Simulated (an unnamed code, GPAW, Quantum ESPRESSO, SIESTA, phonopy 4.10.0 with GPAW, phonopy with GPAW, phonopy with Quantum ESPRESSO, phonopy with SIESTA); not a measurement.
# Ba3Al (Pm-3m): modes at Γ in several programs, part 2 of 3

Aim: the zone-centre modes of Ba3Al (Pm-3m) from the forces on displaced atoms, in more than one program.

Quantum ESPRESSO 7.5; DFT LDA, scalar-relativistic, plane waves, JTH PAW pseudopotentials (first level; the others are named where they enter).

So far, highest optical zone-centre mode (no LO-TO term) (cm⁻¹): step 5 (force constants by phonopy, Quantum ESPRESSO LDA (own cell)) 96.8.

The structure was built from a prototype and need not be the compound's stable phase.

## Step 7: Displaced cells, GPAW LDA (own cell)

Level of this step: DFT LDA, scalar-relativistic, plane waves, GPAW PAW setups (GPAW).

The input, forces.py:

```python
import os
import numpy as np
from ase.io import read, write
from gpaw import GPAW, PW, FermiDirac
from glob import glob
from ase.parallel import parprint, world

def calculator(label):
    return GPAW(mode=PW(600), xc='LDA', kpts={'size': (8, 8, 8), 'gamma': True}, occupations=FermiDirac(0.1),
                convergence={'forces': 1e-4, 'density': 1e-7}, maxiter=200, txt=label + '.txt')

forces = []
for name in sorted(glob('POSCAR-*')):
    atoms = read(name, format='vasp')
    atoms.calc = calculator(name.replace('POSCAR', 'disp'))
    forces.append(atoms.get_forces())
    parprint(name, 'energy', round(atoms.get_potential_energy(), 6), 'eV  largest force', round(float(abs(forces[-1]).max()), 5), 'eV/A', flush=True)
if world.rank == 0:
    np.save('forces.npy', np.array(forces))
```

The input, POSCAR:

```
Al Ba
 1.0000000000000000
     5.3765374000000001    0.0000000000000000    0.0000000000000000
     0.0000000000000000    5.3765374000000001    0.0000000000000000
     0.0000000000000000    0.0000000000000000    5.3765374000000001
 Al  Ba 
   1   3
Direct
  0.0000000000000000  0.0000000000000000  0.0000000000000000
  0.0000000000000000  0.5000000000000000  0.5000000000000000
  0.5000000000000000  0.0000000000000000  0.5000000000000000
  0.5000000000000000  0.5000000000000000  0.0000000000000000
```

The input, displace.py:

```python
import phonopy
from phonopy.interface.calculator import read_crystal_structure, write_supercells_with_displacements

cell, info = read_crystal_structure('POSCAR', interface_mode='vasp')
ph = phonopy.Phonopy(cell, supercell_matrix=[1, 1, 1], primitive_matrix='P')
ph.generate_displacements(distance=0.02)
write_supercells_with_displacements('vasp', ph.supercell, ph.supercells_with_displacements)
ph.save('phonopy_disp.yaml')
print(len(ph.supercells_with_displacements), 'displaced supercells of', len(ph.supercell), 'atoms')
```

Launch:

```bash
python displace.py
mpirun -n 4 gpaw python forces.py
```

The log of the run:

```text
POSCAR-001 energy -10.778781 eV  largest force 0.01714 eV/A
POSCAR-002 energy -10.779394 eV  largest force 0.03547 eV/A
```

Worked out from the results:

```
net force left over, by displaced cell : 0, 0 eV/Å
```

The largest force components lie between 0.017 and 0.035 eV/Å.

## Step 8: From forces to phonons, GPAW LDA (own cell)

The input, phonons.py:

```python
import numpy as np
import phonopy

ph = phonopy.load('phonopy_disp.yaml', produce_fc=False, is_nac=False)
f = np.load('forces.npy')
ph.forces = f - f.mean(axis=1, keepdims=True)
ph.produce_force_constants()
ph.symmetrize_force_constants()
ph.run_qpoints([[0, 0, 0]])
print('THz', np.round(ph.qpoints.frequencies[0], 3))
ph.set_irreps([0, 0, 0], degeneracy_tolerance=0.05)
ph.show_irreps()
```

Launch:

```bash
python phonons.py
```

The log of the run:

```text
THz [-0.44  -0.44  -0.44  -0.    -0.     0.     2.55   2.55   2.55   2.884
  2.884  2.884]

-------------------------------
  Irreducible representations
-------------------------------
q-point: [0. 0. 0.]
Point group: m-3m
Point group at q-point: m-3m

Original rotation matrices:

     1         2         3         4         5         6
 --------  --------  --------  --------  --------  --------
  1  0  0  -1  0  0   0 -1  0   0  1  0  -1  0  0   1  0  0
  0  1  0   0 -1  0   1  0  0  -1  0  0   0 -1  0   0  1  0
  0  0  1   0  0 -1   0  0  1   0  0 -1   0  0  1   0  0 -1

     7         8         9        10        11        12
 --------  --------  --------  --------  --------  --------
  0  1  0   0 -1  0   1  0  0  -1  0  0   0 -1  0   0  1  0
 -1  0  0   1  0  0   0 -1  0   0  1  0  -1  0  0   1  0  0
  0  0  1   0  0 -1   0  0 -1   0  0  1   0  0 -1   0  0  1

    13        14        15        16        17        18
 --------  --------  --------  --------  --------  --------
 -1  0  0   1  0  0   0  1  0   0 -1  0   0  0  1   0  0 -1
  0  1  0   0 -1  0   1  0  0  -1  0  0   1  0  0  -1  0  0
  0  0 -1   0  0  1   0  0 -1   0  0  1   0  1  0   0 -1  0

    19        20        21        22        23        24
 --------  --------  --------  --------  --------  --------
  0  0  1   0  0 -1   0  0  1   0  0 -1   0  0  1   0  0 -1
  0 -1  0   0  1  0  -1  0  0   1  0  0   0  1  0   0 -1  0
  1  0  0  -1  0  0   0 -1  0   0  1  0  -1  0  0   1  0  0

    25        26        27        28        29        30
 --------  --------  --------  --------  --------  --------
  0  0 -1   0  0  1   0  0 -1   0  0  1   0  0 -1   0  0  1
  1  0  0  -1  0  0   0 -1  0   0  1  0  -1  0  0   1  0  0
  0 -1  0   0  1  0  -1  0  0   1  0  0   0  1  0   0 -1  0

    31        32        33        34        35        36
 --------  --------  --------  --------  --------  --------
  0  0 -1   0  0  1   0  1  0   0 -1  0   1  0  0  -1  0  0
[...]
37        38        39        40        41        42
 --------  --------  --------  --------  --------  --------
[...]
43        44        45        46        47        48
 --------  --------  --------  --------  --------  --------
[...]
Transformation matrix:

 1.000  0.000  0.000
 0.000  1.000  0.000
 0.000  0.000  1.000

Rotation matrices after transformation matrix:

     E         i        C4        S4       C4^2       sgh
 --------  --------  --------  --------  --------  --------
[...]
C4        S4       C4^2       sgh       C2        sgd
 --------  --------  --------  --------  --------  --------
[...]
C4^2       sgh       C2        sgd       C3        S6
 --------  --------  --------  --------  --------  --------
[...]
C2        sgd       C3        S6        C4        S4
 --------  --------  --------  --------  --------  --------
[...]
C3        S6        C2        sgd       C3        S6
 --------  --------  --------  --------  --------  --------
[...]
C4        S4        C3        S6        C4        S4
 --------  --------  --------  --------  --------  --------
[...]
0  1  0   0 -1  0   0  0  1   0  0 -1   0  0  1   0  0 -1
  1  0  0  -1  0  0   1  0  0  -1  0  0   0 -1  0   0  1  0

    C3        S6        C2        sgd       C3        S6
 --------  --------  --------  --------  --------  --------
  0 -1  0   0  1  0  -1  0  0   1  0  0   0 -1  0   0  1  0
  0  0  1   0  0 -1   0  0  1   0  0 -1   0  0 -1   0  0  1
 -1  0  0   1  0  0   0  1  0   0 -1  0   1  0  0  -1  0  0

    C2        sgd       C3        S6        C4        S4
 --------  --------  --------  --------  --------  --------
 -1  0  0   1  0  0   0  1  0   0 -1  0   1  0  0  -1  0  0
  0  0 -1   0  0  1   0  0 -1   0  0  1   0  0 -1   0  0  1
  0 -1  0   0  1  0  -1  0  0   1  0  0   0  1  0   0 -1  0

Character table:

  1 (  -0.440): T2u
    ( 3,   0.0) ( 3, 180.0) ( 1, 180.0) ( 1,   0.0) ( 1, 180.0) ( 1,   0.0)
    ( 1, 180.0) ( 1,   0.0) ( 1, 180.0) ( 1,   0.0) ( 1,   0.0) ( 1, 180.0)
    ( 1, 180.0) ( 1,   0.0) ( 1,   0.0) ( 1, 180.0) ( 0,   0.0) ( 0,   0.0)
    ( 1,   0.0) ( 1, 180.0) ( 0,   0.0) ( 0,   0.0) ( 1, 180.0) ( 1,   0.0)
    ( 0,   0.0) ( 0,   0.0) ( 1,   0.0) ( 1, 180.0) ( 0,   0.0) ( 0,   0.0)
    ( 1, 180.0) ( 1,   0.0) ( 0,   0.0) ( 0,   0.0) ( 1, 180.0) ( 1,   0.0)
    ( 0,   0.0) ( 0,   0.0) ( 1,   0.0) ( 1, 180.0) ( 0,   0.0) ( 0,   0.0)
    ( 1,   0.0) ( 1, 180.0) ( 0,   0.0) ( 0,   0.0) ( 1, 180.0) ( 1,   0.0)

  4 (  -0.000): T1u
    ( 3,   0.0) ( 3, 180.0) ( 1,   0.0) ( 1, 180.0) ( 1, 180.0) ( 1,   0.0)
    ( 1,   0.0) ( 1, 180.0) ( 1, 180.0) ( 1,   0.0) ( 1, 180.0) ( 1,   0.0)
    ( 1, 180.0) ( 1,   0.0) ( 1, 180.0) ( 1,   0.0) ( 0,   0.0) ( 0,   0.0)
    ( 1, 180.0) ( 1,   0.0) ( 0,   0.0) ( 0,   0.0) ( 1,   0.0) ( 1, 180.0)
    ( 0,   0.0) ( 0,   0.0) ( 1, 180.0) ( 1,   0.0) ( 0,   0.0) ( 0,   0.0)
    ( 1,   0.0) ( 1, 180.0) ( 0,   0.0) ( 0,   0.0) ( 1,   0.0) ( 1, 180.0)
    ( 0,   0.0) ( 0,   0.0) ( 1, 180.0) ( 1,   0.0) ( 0,   0.0) ( 0,   0.0)
    ( 1, 180.0) ( 1,   0.0) ( 0,   0.0) ( 0,   0.0) ( 1,   0.0) ( 1, 180.0)

  7 (   2.550): T1u
[...]
10 (   2.884): T1u
    ( 3,   0.0) ( 3, 180.0) ( 1,   0.0) ( 1, 180.0) ( 1, 180.0) ( 1,   0.0)
    ( 1,   0.0) ( 1, 180.0) ( 1, 180.0) ( 1,   0.0) ( 1, 180.0) ( 1,   0.0)
    ( 1, 180.0) ( 1,   0.0) ( 1, 180.0) ( 1,   0.0) ( 0,   0.0) ( 0,   0.0)
    ( 1, 180.0) ( 1,   0.0) ( 0,   0.0) ( 0,   0.0) ( 1,   0.0) ( 1, 180.0)
    ( 0,   0.0) ( 0,   0.0) ( 1, 180.0) ( 1,   0.0) ( 0,   0.0) ( 0,   0.0)
    ( 1,   0.0) ( 1, 180.0) ( 0,   0.0) ( 0,   0.0) ( 1,   0.0) ( 1, 180.0)
    ( 0,   0.0) ( 0,   0.0) ( 1, 180.0) ( 1,   0.0) ( 0,   0.0) ( 0,   0.0)
    ( 1, 180.0) ( 1,   0.0) ( 0,   0.0) ( 0,   0.0) ( 1,   0.0) ( 1, 180.0)
```

Worked out from the results:

| Item | Value |
| --- | --- |
| highest optical zone-centre mode (no LO-TO term) | 96.21 cm⁻¹ |
| lowest optical zone-centre mode | -14.66 cm⁻¹ |

No LO-TO term; unit eigenvectors of the mass-weighted matrix. Modes at Γ, with each element's share of the kinetic energy (negative means imaginary):

```
mode  frequency (cm⁻¹)  symmetry  Al %  Ba %
   1             -14.7       T2u     0   100
   2             -14.7       T2u     0   100
   3             -14.7       T2u     0   100
   4               0.0       T1u     6    94
   5               0.0       T1u     6    94
   6               0.0       T1u     6    94
   7              85.1       T1u     2    98
   8              85.1       T1u     2    98
   9              85.1       T1u     2    98
  10              96.2       T1u    91     9
  11              96.2       T1u    91     9
  12              96.2       T1u    91     9
```

Displacements in mode 1 (-14.7 cm⁻¹), the largest set to 1:
```
Al1  0.00  0.00  0.00
Ba2  0.00  0.12 -1.00
Ba3 -0.13  0.00  1.00
Ba4  0.13 -0.12  0.00
```

Displacements in mode 11 (96.2 cm⁻¹), the largest set to 1:
```
Al1  0.00 -0.12  1.00
Ba2  0.00  0.01 -0.10
Ba3  0.00  0.00 -0.10
Ba4  0.00  0.01  0.00
```

The highest optical mode goes from 96.8 cm⁻¹ in the first level to 96.2 cm⁻¹, in a cell 0.1 % larger.

## Step 9: The two compared: Quantum ESPRESSO LDA JTH PAW 40 (own cell) and GPAW LDA 600 (own cell)

Modes are matched by rank at each shared wavevector, so modes of unlike symmetry can be paired where their order differs.

Numbers from this step:

```yaml
root_mean_square_difference: 1.11 cm⁻¹
largest_difference: 1.69 cm⁻¹
```

Mode numbers are those of the first run; the acoustic modes at Γ are left out. Frequencies side by side, by row:

```
q (reciprocal lattice)  mode  Quantum ESPRESSO LDA JTH PAW 40 (own cell) (cm⁻¹)  GPAW LDA 600 (own cell) (cm⁻¹)
                 0 0 0     1                                             -12.97                          -14.66
                 0 0 0     2                                             -12.97                          -14.66
                 0 0 0     3                                             -12.97                          -14.66
                 0 0 0     7                                              85.75                           85.06
                 0 0 0     8                                              85.75                           85.06
                 0 0 0     9                                              85.75                           85.06
                 0 0 0    10                                              96.81                           96.21
                 0 0 0    11                                              96.81                           96.21
                 0 0 0    12                                              96.81                           96.21
```

The largest difference on the solved modes is 1.69 cm⁻¹, 1.7 % of the first level's highest frequency.

## Step 10: Displaced cells, SIESTA LDA TZP

Strictly confined atomic orbitals (TZP) keep the basis small; forces then carry an error of the basis and a ripple from the real-space grid.

This step: DFT LDA, numerical atomic orbitals (TZP), PseudoDojo norm-conserving pseudopotentials converted to PSML (SIESTA 5.4.2).

The input, forces.py:

```python
import os
import numpy as np
from ase.io import read, write
from ase.units import Rydberg
from ase.calculators.siesta import Siesta
from ase.calculators.siesta.parameters import Species
from glob import glob

def calculator(label):
    return Siesta(label='siesta', directory=label, command='mpirun -n 4 siesta < PREFIX.fdf > PREFIX.out', xc='PW92', basis_set='TZP',
                  energy_shift=0.005 * Rydberg, mesh_cutoff=800 * Rydberg, spin='non-polarized', pseudo_path=os.path.abspath('pseudo'), symlink_pseudos=True,
                  species=[Species(symbol=e, basis_set='TZP', pseudopotential=e + '.psml') for e in ['Al', 'Ba']],
                  fdf_arguments={'kgrid.MonkhorstPack': ['8 0 0 0.0', '0 8 0 0.0', '0 0 8 0.0'], 'SCF.DM.Tolerance': 1e-6, 'MaxSCFIterations': 200, 'SCF.MustConverge': True,
                                 'ElectronicTemperature': '0.1 eV', 'SCF.Mixer.Weight': 0.2, 'SCF.Mixer.History': 8, 'Diag.ParallelOverK': True,
                                 'Grid.CellSampling': ['0.5 0.5 0.0', '0.5 0.0 0.5', '0.0 0.5 0.5']})

forces = []
for name in sorted(glob('POSCAR-*')):
    atoms = read(name, format='vasp')
    atoms.calc = calculator(name.replace('POSCAR', 'disp'))
    forces.append(atoms.get_forces())
    print(name, 'energy', round(atoms.get_potential_energy(), 6), 'eV  largest force', round(float(abs(forces[-1]).max()), 5), 'eV/A', flush=True)
np.save('forces.npy', np.array(forces))
```

The input, POSCAR:

```
Al Ba
 1.0000000000000000
     5.3741367000000002    0.0000000000000000    0.0000000000000000
     0.0000000000000000    5.3741367000000002    0.0000000000000000
     0.0000000000000000    0.0000000000000000    5.3741367000000002
 Al  Ba 
   1   3
Direct
  0.0000000000000000  0.0000000000000000  0.0000000000000000
  0.0000000000000000  0.5000000000000000  0.5000000000000000
  0.5000000000000000  0.0000000000000000  0.5000000000000000
  0.5000000000000000  0.5000000000000000  0.0000000000000000
```

displace.py is that of step 7.

Launch:

```bash
python displace.py
python forces.py
```

The log of the run:

```text
POSCAR-001 energy -2356.604386 eV  largest force 0.07624 eV/A
POSCAR-002 energy -2356.603688 eV  largest force 0.13691 eV/A
```

Numbers from this step:

| Property | Result |
| --- | --- |
| net force left over, by displaced cell | 8.00e-5, 1.00e-5 eV/Å |

The largest force components lie between 0.076 and 0.14 eV/Å.

(Part 2 of 3 ends here.)

[Host names and launcher messages were left out of these logs when they were recorded.]

[Logs are printed without paths, hosts, clocks, repeated set-up lines and the standing remarks that a program may print on its own settings, such as how far it seeks lower states.]

[Hosts, paths, dates, database ids (printed as entryN), source tags and the programs' standing remarks are cut or masked in the printed files.]
